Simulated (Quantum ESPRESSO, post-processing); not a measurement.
# Thickness dependence of 1T-BiTeI, part 4 of 7

What does each added layer of 1T-BiTeI bring in screening, and what does it do to the gap?

Quantum ESPRESSO 7.5; plane-wave DFT, PBE, GBRV ultrasoft pseudopotentials.

So far. Step 3 (Self-consistent run, 1 layer: no field): The run needed 13 iterations to bring the estimated error under 1e-09 Ry; the largest force on any atom, held or free, is 0.10 eV/Å. Step 7 (Potential by pp.x, 1 layer): The slope in the vacuum is 0.100 eV/Å for an applied 0.10 V/Å, as it should be.

### 8. Band structure, 1 layer: no field

The density is frozen and the levels are solved along a path.

Input file n1.f0.bands.in:

```
&control
  prefix = 'n1.f0.bands'
  outdir = './out'
  pseudo_dir = './pseudo'
  calculation = 'bands'
  tefield = .true.
  dipfield = .true.
/
&system
  ibrav = 0
  nat = 3
  ntyp = 3
  ecutwfc = 40
  ecutrho = 200
  occupations = 'smearing'
  smearing = 'fd'
  degauss = 0.004
  edir = 3
  emaxpos = 0.97
  eopreg = 0.04
  eamp = 0.0
  nbnd = 18
/
&electrons
  conv_thr = 1e-07
  mixing_beta = 0.4
  electron_maxstep = 120
  mixing_mode = 'local-TF'
/
ATOMIC_SPECIES
  I   126.9045  i_pbe_v1.uspp.F.UPF
  Bi  208.9804  bi_pbe_v1.uspp.F.UPF
  Te  127.6000  te_pbe_v1.uspp.F.UPF
CELL_PARAMETERS angstrom
  4.34046432100000 0.00000000000000 0.00000000000000
  -2.17023216000000 3.75895236600000 0.00000000000000
  0.00000000000000 0.00000000000000 20.22564813900000
ATOMIC_POSITIONS crystal
  I   0.666666666700 0.333333333300 0.403895890000
  Bi  0.000000000000 0.000000000000 0.507030497600
  Te  0.333333333300 0.666666666700 0.592645241100
K_POINTS crystal_b
4
  0.0000000000 0.0000000000 0.0000000000 12
  0.5000000000 0.0000000000 0.0000000000 12
  0.3333333333 0.3333333333 0.0000000000 12
  0.0000000000 0.0000000000 0.0000000000 1
```

Launch:

```sh
cp -r out/n1.f0.save out/n1.f0.bands.save
cp out/n1.f0.xml out/n1.f0.bands.xml
OMP_NUM_THREADS=1 mpirun -n 4 pw.x -nk 4 -in n1.f0.bands.in > n1.f0.bands.out
```

The log of the run:

```text
[banner, memory and clock lines left out]
Program PWSCF v.7.5 starts

          URL

     Presently no symmetry can be used with electric field

     Atomic positions and unit cell read from directory:
     ./out/n1.f0.bands.save/

     G-vector sticks info

     bravais-lattice index     =            0
     lattice parameter (alat)  =       8.2023  a.u.
     unit-cell volume          =    2226.9069 (a.u.)^3
     number of atoms/cell      =            3
     number of atomic types    =            3
     number of electrons       =        28.00
     number of Kohn-Sham states=           18
     kinetic-energy cutoff     =      40.0000  Ry
     charge density cutoff     =     200.0000  Ry
     Exchange-correlation= SLA  PW   PBE  PBE
                           (   1   4   3   4   0   0   0)

     celldm(1)=   8.202289  celldm(2)=   0.000000  celldm(3)=   0.000000
     celldm(4)=   0.000000  celldm(5)=   0.000000  celldm(6)=   0.000000

     crystal axes: (cart. coord. in units of alat)
               a(1) = (   1.000000   0.000000   0.000000 )
               a(2) = (  -0.500000   0.866025   0.000000 )
               a(3) = (   0.000000   0.000000   4.659789 )

     reciprocal axes: (cart. coord. in units 2 pi/alat)
               b(1) = (  1.000000  0.577350 -0.000000 )
               b(2) = (  0.000000  1.154701  0.000000 )
               b(3) = (  0.000000 -0.000000  0.214602 )

     PseudoPot. # 1 for I  read from file:
     ./pseudo/i_pbe_v1.uspp.F.UPF
     Pseudo is Ultrasoft + core correction, Zval =  7.0
     Generated by new atomic code, or converted to UPF format
     Using radial grid of  893 points,  6 beta functions with:
                l(1) =   0
                l(2) =   0
                l(3) =   1
                l(4) =   1
                l(5) =   2
                l(6) =   2
     Q(r) pseudized with  8 coefficients,  rinner =    1.500   1.500   1.500
                                                       1.500   1.500

     PseudoPot. # 2 for Bi read from file:
     ./pseudo/bi_pbe_v1.uspp.F.UPF
     Pseudo is Ultrasoft + core correction, Zval = 15.0
     Generated by new atomic code, or converted to UPF format
     Using radial grid of  899 points,  6 beta functions with:
                l(1) =   0
                l(2) =   0
                l(3) =   1
                l(4) =   1
                l(5) =   2
                l(6) =   2
     Q(r) pseudized with  6 coefficients,  rinner =    1.000   1.000   1.000
                                                       1.000   1.000

     PseudoPot. # 3 for Te read from file:
     ./pseudo/te_pbe_v1.uspp.F.UPF
     Pseudo is Ultrasoft + core correction, Zval =  6.0
     Generated by new atomic code, or converted to UPF format
     Using radial grid of  891 points,  5 beta functions with:
                l(1) =   0
                l(2) =   0
                l(3) =   1
                l(4) =   1
                l(5) =   2
     Q(r) pseudized with  6 coefficients,  rinner =    1.800   1.800   1.800
                                                       1.800   1.800

     atomic species   valence    mass     pseudopotential
     I                 7.00   126.90450     I ( 1.00)
     Bi               15.00   208.98040     Bi( 1.00)
     Te                6.00   127.60000     Te( 1.00)

     No symmetry found

   Cartesian axes

     site n.     atom                  positions (alat units)
         1        I      tau(   1) = (   0.5000000   0.2886751   1.8820696  )
         2        Bi     tau(   2) = (   0.0000000   0.0000000   2.3626552  )
         3        Te     tau(   3) = (   0.0000000   0.5773503   2.7616018  )

     number of k points=    37  Fermi-Dirac smearing, width (Ry)=  0.0040
                       cart. coord. in units 2pi/alat
        k(    1) = (   0.0000000   0.0000000   0.0000000), wk =   0.0540541
        k(    2) = (   0.0416667   0.0240563   0.0000000), wk =   0.0540541
        k(    3) = (   0.0833333   0.0481125   0.0000000), wk =   0.0540541
        k(    4) = (   0.1250000   0.0721688   0.0000000), wk =   0.0540541
        k(    5) = (   0.1666667   0.0962250   0.0000000), wk =   0.0540541
        k(    6) = (   0.2083333   0.1202813   0.0000000), wk =   0.0540541
        k(    7) = (   0.2500000   0.1443376   0.0000000), wk =   0.0540541
        k(    8) = (   0.2916667   0.1683938   0.0000000), wk =   0.0540541
        k(    9) = (   0.3333333   0.1924501   0.0000000), wk =   0.0540541
        k(   10) = (   0.3750000   0.2165064   0.0000000), wk =   0.0540541
        k(   11) = (   0.4166667   0.2405626   0.0000000), wk =   0.0540541
        k(   12) = (   0.4583333   0.2646189   0.0000000), wk =   0.0540541
        k(   13) = (   0.5000000   0.2886751   0.0000000), wk =   0.0540541
        k(   14) = (   0.4861111   0.3127314   0.0000000), wk =   0.0540541
        k(   15) = (   0.4722222   0.3367877   0.0000000), wk =   0.0540541
        k(   16) = (   0.4583333   0.3608439   0.0000000), wk =   0.0540541
        k(   17) = (   0.4444444   0.3849002   0.0000000), wk =   0.0540541
        k(   18) = (   0.4305556   0.4089564   0.0000000), wk =   0.0540541
        k(   19) = (   0.4166667   0.4330127   0.0000000), wk =   0.0540541
        k(   20) = (   0.4027778   0.4570690   0.0000000), wk =   0.0540541
        k(   21) = (   0.3888889   0.4811252   0.0000000), wk =   0.0540541
        k(   22) = (   0.3750000   0.5051815   0.0000000), wk =   0.0540541
        k(   23) = (   0.3611111   0.5292377   0.0000000), wk =   0.0540541
        k(   24) = (   0.3472222   0.5532940   0.0000000), wk =   0.0540541
        k(   25) = (   0.3333333   0.5773503   0.0000000), wk =   0.0540541
        k(   26) = (   0.3055556   0.5292377   0.0000000), wk =   0.0540541
        k(   27) = (   0.2777778   0.4811252   0.0000000), wk =   0.0540541
        k(   28) = (   0.2500000   0.4330127   0.0000000), wk =   0.0540541
        k(   29) = (   0.2222222   0.3849002   0.0000000), wk =   0.0540541
        k(   30) = (   0.1944444   0.3367877   0.0000000), wk =   0.0540541
        k(   31) = (   0.1666667   0.2886751   0.0000000), wk =   0.0540541
        k(   32) = (   0.1388889   0.2405626   0.0000000), wk =   0.0540541
        k(   33) = (   0.1111111   0.1924501   0.0000000), wk =   0.0540541
        k(   34) = (   0.0833333   0.1443376   0.0000000), wk =   0.0540541
        k(   35) = (   0.0555556   0.0962250   0.0000000), wk =   0.0540541
        k(   36) = (   0.0277778   0.0481125   0.0000000), wk =   0.0540541
        k(   37) = (   0.0000000   0.0000000   0.0000000), wk =   0.0540541

     Dense  grid:   106433 G-vectors     FFT dimensions: (  40,  40, 180)

[...]
0.4646   3.0552

          k = 0.1250 0.0722 0.0000 (  9537 PWs)   bands (ev):

   -24.4738 -24.4708 -24.4652 -24.4621 -24.4611 -14.4822 -13.1472 -10.1296
    -4.0210  -3.5053  -3.2119  -2.9063  -2.3338  -1.9609   0.0314   0.5841
     0.6161   3.1599

          k = 0.1667 0.0962 0.0000 (  9536 PWs)   bands (ev):

   -24.4745 -24.4693 -24.4644 -24.4628 -24.4612 -14.3974 -13.0983 -10.2157
    -4.3004  -3.6687  -3.3673  -3.0610  -2.3669  -1.9790   0.0777   0.7210
     0.9139   3.2759

          k = 0.2083 0.1203 0.0000 (  9520 PWs)   bands (ev):

   -24.4755 -24.4676 -24.4645 -24.4624 -24.4612 -14.2925 -13.0387 -10.3292
    -4.5995  -3.8579  -3.5273  -3.1195  -2.4117  -2.0986   0.1542   0.8562
     1.1603   3.3658

          k = 0.2500 0.1443 0.0000 (  9518 PWs)   bands (ev):

   -24.4766 -24.4661 -24.4654 -24.4612 -24.4609 -14.1712 -12.9704 -10.4693
    -4.8832  -4.0495  -3.6813  -3.1196  -2.4632  -2.2779   0.2440   0.9751
     1.3056   3.3719

          k = 0.2917 0.1684 0.0000 (  9500 PWs)   bands (ev):

   -24.4778 -24.4663 -24.4650 -24.4602 -24.4599 -14.0389 -12.8959 -10.6318
    -5.1369  -4.2135  -3.8213  -3.1017  -2.5161  -2.4726   0.3207   1.0696
     1.3526   3.2936

          k = 0.3333 0.1925 0.0000 (  9510 PWs)   bands (ev):

   -24.4790 -24.4671 -24.4645 -24.4591 -24.4586 -13.9034 -12.8179 -10.8087
    -5.3534  -4.3360  -3.9420  -3.1003  -2.6387  -2.5656   0.3691   1.1381
     1.3391   3.1838

          k = 0.3750 0.2165 0.0000 (  9510 PWs)   bands (ev):

   -24.4801 -24.4677 -24.4644 -24.4579 -24.4575 -13.7756 -12.7399 -10.9864
    -5.5278  -4.4156  -4.0393  -3.1499  -2.7331  -2.6080   0.3878   1.1837
     1.3054   3.0738

          k = 0.4167 0.2406 0.0000 (  9534 PWs)   bands (ev):

   -24.4810 -24.4682 -24.4644 -24.4569 -24.4567 -13.6688 -12.6680 -11.1457
    -5.6561  -4.4585  -4.1106  -3.2398  -2.7574  -2.6404   0.3854   1.2113
     1.2760   2.9812

          k = 0.4583 0.2646 0.0000 (  9544 PWs)   bands (ev):

   -24.4815 -24.4685 -24.4644 -24.4562 -24.4562 -13.5972 -12.6134 -11.2603
    -5.7347  -4.4763  -4.1540  -3.3169  -2.7550  -2.6606   0.3759   1.2256
     1.2587   2.9194

          k = 0.5000 0.2887 0.0000 (  9554 PWs)   bands (ev):

   -24.4817 -24.4686 -24.4644 -24.4561 -24.4560 -13.5719 -12.5923 -11.3029
    -5.7612  -4.4805  -4.1686  -3.3463  -2.7519  -2.6674   0.3712   1.2300
     1.2533   2.8976

          k = 0.4861 0.3127 0.0000 (  9526 PWs)   bands (ev):

   -24.4816 -24.4685 -24.4644 -24.4561 -24.4560 -13.5702 -12.5885 -11.3073
    -5.7568  -4.4892  -4.1916  -3.3352  -2.7362  -2.6865   0.3992   1.2031
     1.2716   2.9146

          k = 0.4722 0.3368 0.0000 (  9536 PWs)   bands (ev):

   -24.4813 -24.4684 -24.4646 -24.4562 -24.4561 -13.5650 -12.5769 -11.3206
    -5.7435  -4.5184  -4.2491  -3.3079  -2.7405  -2.6922   0.4791   1.1579
     1.2936   2.9653

          k = 0.4583 0.3608 0.0000 (  9528 PWs)   bands (ev):

   -24.4808 -24.4681 -24.4650 -24.4565 -24.4562 -13.5565 -12.5578 -11.3427
    -5.7216  -4.5758  -4.3162  -3.2745  -2.8184  -2.6311   0.5992   1.1058
     1.3150   3.0490

          k = 0.4444 0.3849 0.0000 (  9524 PWs)   bands (ev):

   -24.4801 -24.4678 -24.4654 -24.4569 -24.4562 -13.5453 -12.5312 -11.3735
    -5.6915  -4.6628  -4.3768  -3.2409  -2.9079  -2.5656   0.7404   1.0576
     1.3384   3.1649

          k = 0.4306 0.4090 0.0000 (  9524 PWs)   bands (ev):

   -24.4793 -24.4673 -24.4659 -24.4573 -24.4564 -13.5317 -12.4973 -11.4128
    -5.6538  -4.7670  -4.4333  -3.2097  -2.9952  -2.5083   0.8599   1.0462
     1.3665   3.3121

          k = 0.4167 0.4330 0.0000 (  9534 PWs)   bands (ev):

   -24.4784 -24.4670 -24.4664 -24.4579 -24.4565 -13.5165 -12.4566 -11.4600
    -5.6096  -4.8732  -4.4943  -3.1844  -3.0663  -2.4683   0.8851   1.1299
     1.4049   3.4898

          k = 0.4028 0.4571 0.0000 (  9534 PWs)   bands (ev):

   -24.4775 -24.4674 -24.4660 -24.4585 -24.4567 -13.5004 -12.4098 -11.5143
    -5.5608  -4.9697  -4.5652  -3.1796  -3.0998  -2.4499   0.8685   1.2344
     1.4645   3.6976

          k = 0.3889 0.4811 0.0000 (  9530 PWs)   bands (ev):

   -24.4766 -24.4681 -24.4652 -24.4592 -24.4569 -13.4845 -12.3580 -11.5741
    -5.5114  -5.0474  -4.6466  -3.1984  -3.0908  -2.4525   0.8550   1.3002
     1.5477   3.9348

          k = 0.3750 0.5052 0.0000 (  9510 PWs)   bands (ev):

   -24.4757 -24.4688 -24.4643 -24.4599 -24.4570 -13.4699 -12.3034 -11.6366
    -5.4680  -5.0965  -4.7355  -3.2109  -3.0722  -2.4711   0.8509   1.3337
     1.6303   4.1988

          k = 0.3611 0.5292 0.0000 (  9520 PWs)   bands (ev):

   -24.4750 -24.4695 -24.4635 -24.4606 -24.4572 -13.4578 -12.2503 -11.6967
    -5.4402  -5.1065  -4.8268  -3.2098  -3.0586  -2.4967   0.8542   1.3501
     1.6914   4.4803

          k = 0.3472 0.5533 0.0000 (  9500 PWs)   bands (ev):

   -24.4744 -24.4699 -24.4627 -24.4613 -24.4573 -13.4495 -12.2075 -11.7446
    -5.4308  -5.0763  -4.9136  -3.1997  -3.0547  -2.5185   0.8603   1.3569
     1.7256   4.7418

          k = 0.3333 0.5774 0.0000 (  9504 PWs)   bands (ev):

   -24.4743 -24.4701 -24.4620 -24.4619 -24.4574 -13.4464 -12.1898 -11.7643
    -5.4302  -5.0372  -4.9698  -3.1922  -3.0566  -2.5270   0.8636   1.3582
     1.7358   4.8548

          k = 0.3056 0.5292 0.0000 (  9510 PWs)   bands (ev):

   -24.4748 -24.4695 -24.4632 -24.4611 -24.4570 -13.4615 -12.2596 -11.6839
    -5.4200  -5.1315  -4.8166  -3.2447  -3.0221  -2.4943   0.8429   1.3592
     1.7053   4.6900

          k = 0.2778 0.4811 0.0000 (  9496 PWs)   bands (ev):

   -24.4756 -24.4686 -24.4642 -24.4611 -24.4564 -13.5131 -12.4012 -11.5044
    -5.3840  -5.1749  -4.6015  -3.3454  -2.9476  -2.4172   0.7822   1.3654
     1.6321   4.4429

          k = 0.2500 0.4330 0.0000 (  9486 PWs)   bands (ev):

   -24.4763 -24.4677 -24.4649 -24.4616 -24.4559 -13.6059 -12.5477 -11.2877
    -5.3228  -5.1307  -4.3720  -3.4097  -2.8805  -2.3244   0.7093   1.3562
     1.5353   4.1520

          k = 0.2222 0.3849 0.0000 (  9496 PWs)   bands (ev):

   -24.4765 -24.4671 -24.4653 -24.4621 -24.4562 -13.7351 -12.6793 -11.0586
    -5.2169  -5.0236  -4.1438  -3.3954  -2.8392  -2.2317   0.6477   1.2993
     1.4396   3.8979

          k = 0.1944 0.3368 0.0000 (  9500 PWs)   bands (ev):

   -24.4763 -24.4669 -24.4654 -24.4624 -24.4571 -13.8875 -12.7941 -10.8319
    -5.0560  -4.8703  -3.9305  -3.2889  -2.8265  -2.1467   0.5927   1.1795
     1.3684   3.7109

          k = 0.1667 0.2887 0.0000 (  9506 PWs)   bands (ev):

   -24.4759 -24.4672 -24.4651 -24.4625 -24.4586 -14.0469 -12.8951 -10.6206
    -4.8572  -4.6523  -3.7452  -3.1054  -2.8308  -2.0712   0.5220   1.0135
     1.3137   3.5864

          k = 0.1389 0.2406 0.0000 (  9498 PWs)   bands (ev):

   -24.4752 -24.4679 -24.4645 -24.4625 -24.4602 -14.1993 -12.9845 -10.4350
    -4.6354  -4.3523  -3.6008  -2.8815  -2.8309  -2.0044   0.4239   0.8183
     1.2387   3.4877

          k = 0.1111 0.1925 0.0000 (  9511 PWs)   bands (ev):

   -24.4745 -24.4691 -24.4638 -24.4630 -24.4611 -14.3346 -13.0621 -10.2824
    -4.3821  -3.9906  -3.5011  -2.8105  -2.6599  -1.9501   0.3060   0.6192
     1.0827   3.3629

          k = 0.0833 0.1443 0.0000 (  9523 PWs)   bands (ev):

   -24.4739 -24.4704 -24.4647 -24.4625 -24.4611 -14.4455 -13.1259 -10.1661
    -4.1063  -3.6176  -3.4086  -2.7564  -2.4867  -1.9346   0.1806   0.4516
     0.8253   3.2177

          k = 0.0556 0.0962 0.0000 (  9533 PWs)   bands (ev):

   -24.4734 -24.4716 -24.4657 -24.4617 -24.4610 -14.5276 -13.1736 -10.0857
    -3.8710  -3.3594  -3.1910  -2.6562  -2.3766  -2.0109   0.0286   0.3520
     0.5520   3.0854

          k = 0.0278 0.0481 0.0000 (  9519 PWs)   bands (ev):

   -24.4730 -24.4725 -24.4663 -24.4611 -24.4609 -14.5779 -13.2032 -10.0390
    -3.7582  -3.1122  -2.9983  -2.4905  -2.3211  -2.1909  -0.1900   0.3403
     0.3955   2.9902

          k = 0.0000 0.0000 0.0000 (  9503 PWs)   bands (ev):

   -24.4729 -24.4729 -24.4664 -24.4609 -24.4609 -14.5949 -13.2132 -10.0237
    -3.7328  -2.9454  -2.9454  -2.4054  -2.3088  -2.3088  -0.3105   0.3531
     0.3531   2.9544

     XML data file, pseudopotentials, collected wavefunctions

                                        0.00s GPU  (     553 calls)
[key lines of the parts left out:]
Dipole field          0.0004 Ry au,
```

Wall time 29 s (4 MPI ranks of Arm Neoverse V1, shared host); peak memory 0.4 GiB.

This step gave:

| Quantity | Value |
| --- | --- |
| dipole along the normal | 0.03448 e·Å |
| valence top, on the run's zero | -1.935 eV |
| conduction bottom, on the run's zero | -0.3105 eV |
| gap by band count | 1.624 eV |

Band numbers count within the set of bands kept for display. Electronic bands along the path, in eV, zero at the highest filled level of the SCF mesh; v1 is the highest filled band, c1 the lowest empty one:

```tsv
point	v4	v3	v2	v1	c1	c2	c3	c4
Γ	-0.97	-0.43	-0.33	-0.33	1.67	2.33	2.33	4.93
halfway	-1.70	-1.14	-0.48	-0.30	2.22	2.95	3.28	5.35
M	-2.19	-1.37	-0.77	-0.69	2.35	3.21	3.23	4.88
halfway	-2.52	-1.21	-1.09	-0.49	2.86	3.11	3.38	5.47
K	-2.99	-1.21	-1.08	-0.55	2.84	3.34	3.71	6.83
halfway	-1.77	-1.13	-0.85	-0.09	2.50	2.99	3.29	5.57
Γ	-0.97	-0.43	-0.33	-0.33	1.67	2.33	2.33	4.93
```

The electronic bands as a text plot (rows in eV, shown from -3.8 to 4.9 only):

```
    4.7 |                    +
    4.3 |
    4.0 |
    3.6 |                           ++++++++++++
    3.3 |        +++++++++++++++++++++++++++++++++++++++
    2.9 |      +++++++           +++++++++++++      ++++++++
    2.5 | +++++++       +++++ +++             ++++++++++++++++++
    2.2 |+++ +++++++++++     +                          +++++++++
    1.8 |++++                                                 +++
    1.4 |
    1.1 |
    0.7 |
    0.4 |
    0.0 |   ******                                ************
   -0.4 |*************            ******  ********        *******
   -0.7 |   *       **************      **      **************
   -1.1 |****************        ***************    ****    *****
   -1.4 |   ******       *********        **********    ******
   -1.8 |****  *********                          ******  *******
   -2.2 |    **** ****  *********               **      ****
   -2.5 |        *    ****************      ****    ******
   -2.9 |         **              *** ******    ******
   -3.2 |           ****             **** **********
   -3.6 |               ********************
         Γ                   M           K                      Γ
```

Along this path the valence top lies between K and Γ and the conduction bottom at Γ.

### 9. Polarisability from the dipole between 0 and 0.1 V/A, 1 layer

Read from the output:

- change of slope in the vacuum: 0.09999 eV/Å
- polarisability a cell: 7.936 Å³
- sheet polarisability 4πα/A: 6.113 Å

Change of the potential energy, second field less first against z:

```tsv
z (Å)	change of the potential energy, second field less first (eV)
0	-0.358
1	-0.611
2	-0.511
3	-0.411
4	-0.311
5	-0.211
6	-0.115
7	-0.0390
8	-0.0120
9	-0.00674
10	-7.7e-4
11	0.00125
12	0.00157
13	0.0202
14	0.0853
15	0.179
16	0.278
17	0.378
18	0.478
19	0.578
20	0.0131
```

(Continued in part 5 of 7.)

[Logs are printed without paths, hosts, clocks, repeated set-up lines and the standing remarks that a program may print on its own settings, such as how far it seeks lower states.]

[Hosts, paths, dates, database ids (printed as entryN), source tags and the programs' standing remarks are cut or masked in the printed files.]

[Maps of the electrostatic potential energy from the unnamed code leave out the sawtooth potential of an applied field or a dipole correction, so their vacuum need not be flat; planar profiles and work functions include it.]
